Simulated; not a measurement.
# Simulated STM of 1 layer of MgS on Cu(100), part 4 of 4

What would an STM show on 1 layer of MgS on Cu(100) at several biases?

Plane-wave DFT, PBE-D3(BJ), built-in PAW (the session's first sound run).

So far, work function, upper face (eV): step 2 (relaxing the slab, PBE D3(BJ)) 3.79; step 3 (images and spectra, PBE D3(BJ)) 3.78; step 4 (another functional: hamiltonian.xc = "rpbe") 3.64; step 5 (another functional: hamiltonian.xc = "r2scan") 3.81.

## Step 7: The same run with other settings

Level of this step: plane-wave DFT, PBE-D3(BJ), built-in PAW; Tersoff-Hamann images.

An input spoilt on purpose, to show how the run answers: it repeats the earlier run that gave the images with efield.amplitude to 5.0, and scf.max_iter set to 60; its output block differs too.

Input file input.yaml:

```yaml
crystal:
  lattice:
    - [3.67695526, 0.0, 0.0]
    - [0.0, 3.67695526, 0.0]
    - [0.0, 0.0, 25.015]
  atoms:
    - { symbol: Cu, position: [0.0, 0.5, 0.3397961223] }
    - { symbol: Cu, position: [0.5, 0.0, 0.3397961223] }
    - { symbol: Cu, position: [0.0, 0.0, 0.4119528283] }
    - { symbol: Cu, position: [0.5, 0.5, 0.4119528283] }
    - { symbol: Cu, position: [0.0, 0.5, 0.4810551329] }
    - { symbol: Cu, position: [0.5, 0.0, 0.4810551329] }
    - { symbol: Cu, position: [0.0, 0.0, 0.5432473562] }
    - { symbol: Cu, position: [0.5, 0.5, 0.5585590216] }
    - { symbol: S, position: [0.5, 0.5, 0.653872477] }
    - { symbol: Mg, position: [0.0, 0.0, 0.6448550267] }
kpoints:
  mp_grid: { grid: [16, 16, 1] }
hamiltonian:
  xc: pbe
  dispersion: d3bj
scf:
  occupations: { method: fermi_dirac, width: 0.05 }
  convergence: { dr2_threshold: 1.0e-09 }
  n_extra_bands: 22
  max_iter: 60
efield:
  axis: 3
  dipole_correction: true
  ramp_position: 0.97
  ramp_width: 0.06
  amplitude: 5.0
output:
  band_densities: [{ e_range: [-0.7, 0] }, { e_range: [0, 0.7] }]
  write_potential: true
  write_density: true
  volumetric_format: npy
```

Launch:

```bash
dft run input.yaml --threads 4 --pin off --max-ram 6144MiB --backend cpu --events-out ev --progress --plain --runs-dir out
```

Numbers of over 12 decimals in the logs are rounded to 6 here.

The program printed:

```text
[...]
Crystal: 10 atoms, lattice volume = 338.203 Å³
Basis set: ecut = 420 eV, 6611 PW (Γ)
Bands: 106, of which v1, the nominal top of the filled ones, is band 84 counted from 1 (83 counted from 0)
Symmetry: 8 space group operations
[...]
k-points: 45 of 256
[...]
SCF iter   1: F=—  HF=-55848.760209 eV  |F-HF|=—  |Δ(HF+E_count)|=         —  Δρ=1.30e-1  dr2=6.55e1  ethr=3.10e-3  p=4.191 e·Å  D=2.24e0 V/Å  ΔV_dip=-56.09 eV  dr2_dipole=1.22e1  V_vac-E_F(+/−)=36.48/0.63 eV  ⟨swp⟩=14.2  Hψ=33468  notcnv=0  defer=395
[...]
SCF iter  21: F=-55841.476039 eV  HF=-55841.476039 eV  |F-HF|=1.03e-9  |Δ(HF+E_count)|=   4.01e-9  Δρ=3.64e-7  dr2=4.49e-10  ethr=1.00e-12  p=4.048 e·Å  D=2.17e0 V/Å  ΔV_dip=-54.17 eV  dr2_dipole=2.33e-12  V_vac-E_F(+/−)=35.85/-1.09 eV  ⟨swp⟩=21.0  Hψ=28663  notcnv=0
WARN: efield: at this solve's end the planar-averaged density reaches 6.67e-3 e/Å³ inside the ramp window [0.9300, 0.2192] (bound 1e-5 e/Å³), and -2.13e-5 e/Å³ on another of its planes; the window's nearer edge stands 3.02 Å from this solve's nearest atom along the axis. Its free energy, forces, stress, dipole, levels and responses can be off, and this figure does not tell by how much. The cell may have no vacuum along `efield.axis`. A short vacuum, a low `basis.ecutwfc` or `basis.ecutrho_ratio` and negative occupations (`scf.occupations.method`) can put density there. See the manual's quickstart, § The vacuum guard
SCF 1 converged in 21 iterations: F = -55841.476039 eV  dr2 = 4.49e-10
[...]
SCF converged after 21 iterations
Free energy (F): -55841.476039 eV
[...]
Internal energy: -55841.441899 eV  (E = F + TS)
E sigma→0 (E₀):  -55841.458969 eV
Entropy (-TS):   -0.034141 eV (-3.414 meV/atom)
Fermi energy:    0.895018 eV
Dipole field:    D = 2.165586 V/Å  (p = 4.047538 e·Å, saw-weighted, corrected)
Work function:   not extracted (applied field tilts the vacuum); planar V_es + V_field profile in the machine report
[...]
Vacuum region:   at the solve's end the planar-averaged density reaches 6.67e-3 e/Å³ inside the ramp window [0.9300, 0.2192] (bound 1e-5 e/Å³), and -2.13e-5 e/Å³ on another of its planes
[...]
--- Band table (eV; the first three rows and the last of 45) ---
  k-point 0: bands = [... 80 lower, -0.2774, -0.2774, -0.2356, 0.5805, 2.4982, 3.0252, 3.0252, 3.4579, ... 18 higher]
  k-point 1: bands = [... 80 lower, -0.3994, -0.2832, -0.2449, 0.6626, 2.5651, 2.7141, 3.1244, 3.5349, ... 18 higher]
  k-point 2: bands = [... 80 lower, -0.4074, -0.3541, -0.2156, 0.8646, 1.9881, 2.7132, 3.4052, 3.7213, ... 18 higher]
  k-point 44: bands = [... 80 lower, 0.0760, 0.4783, 0.4783, 0.5940, 0.7556, 0.7628, 0.8252, 0.8252, ... 18 higher]
--- Band densities, each state counted as filled ---
  window                                       electrons  max residual (eV)  cut levels
  e_range: [-0.7, 0]                            2.171875             4.0e-6           0
  e_range: [0, 0.7]                             2.140625             3.3e-4           0
```

The job ended after 1.7 min (4 threads of Arm Neoverse V2, shared host; peak memory 2.1 GiB; 6.7 min of CPU time).

```tsv
quantity	this run	earlier run	difference
dipole along the normal (e·Å)	4.048	0.05532	4.0
decay constant at -0.7 V (Å⁻¹)	2.440	1.199	1.2
corrugation at -0.7 V, setpoint from 3 Å (Å)	0.5637	0.6873	-0.12
decay constant at +0.7 V (Å⁻¹)	2.389	0.9177	1.5
corrugation at +0.7 V, setpoint from 3 Å (Å)	0.4770	0.07758	0.40
```

The applied field differs between the two, so the dipoles differ in any case.

Besides the dipole, what moves beyond 0.01 in its unit (for the dipole 0.5 % and 5e-5 e·Å, for corrugations under 0.1 Å a tenth of their size): decay constant at +0.7 V (+1.47 Å⁻¹), decay constant at -0.7 V (+1.24 Å⁻¹), corrugation at +0.7 V, setpoint from 3 Å (+0.399 Å) and corrugation at -0.7 V, setpoint from 3 Å (-0.124 Å).

In so strong a field the program warns of density in the ramp of the sawtooth; these numbers are not the system's.

## Step 8: Outcome

| Property | Result |
| --- | --- |
| work function | 3.78 eV |
| filled states, sample bias -0.2 V, setpoint the mean density at 3 Å | corrugation 0.54 Å, highest over S |
| filled states, sample bias -0.2 V, setpoint the mean density at 5 Å | corrugation 0.28 Å, highest over S |
| filled states, sample bias -0.7 V, setpoint the mean density at 3 Å | corrugation 0.69 Å, highest over S |
| filled states, sample bias -0.7 V, setpoint the mean density at 5 Å | corrugation 0.29 Å, highest over S |
| filled states, sample bias -1.5 V, setpoint the mean density at 3 Å | corrugation 0.64 Å, highest over S |
| filled states, sample bias -1.5 V, setpoint the mean density at 5 Å | corrugation 0.22 Å, highest over S |
| empty states, sample bias +0.2 V, setpoint the mean density at 3 Å | corrugation 0.28 Å, highest over S |
| empty states, sample bias +0.2 V, setpoint the mean density at 5 Å | corrugation 0.065 Å, highest over S |
| empty states, sample bias +0.7 V, setpoint the mean density at 3 Å | corrugation 0.078 Å, highest over Mg |
| empty states, sample bias +0.7 V, setpoint the mean density at 5 Å | corrugation 0.0064 Å, too flat to name a site |
| empty states, sample bias +1.5 V, setpoint the mean density at 3 Å | corrugation 0.12 Å, highest over Mg |
| empty states, sample bias +1.5 V, setpoint the mean density at 5 Å | corrugation 0.012 Å, highest over S |

The bright spots lie over S in the filled states and over S or, by bias and height, over Mg in the empty states, with corrugations from 0.0064 to 0.69 Å. Between 3 and 5 Å the density falls as exp(−2κz) with κ from 0.87 to 1.21 Å⁻¹, so the current drops by a factor of 5.7 to 11 per ångström. The Tersoff-Hamann model takes an s-wave tip and leaves out forces between tip and sample. The metal is strained in the plane to fit the layer, and one registry was run.

[Logs are printed without paths, hosts, clocks, repeated set-up lines and the standing remarks that a program may print on its own settings, such as how far it seeks lower states.]

[Hosts, paths, dates, database ids (printed as entryN), source tags and the programs' standing remarks are cut or masked in the printed files.]
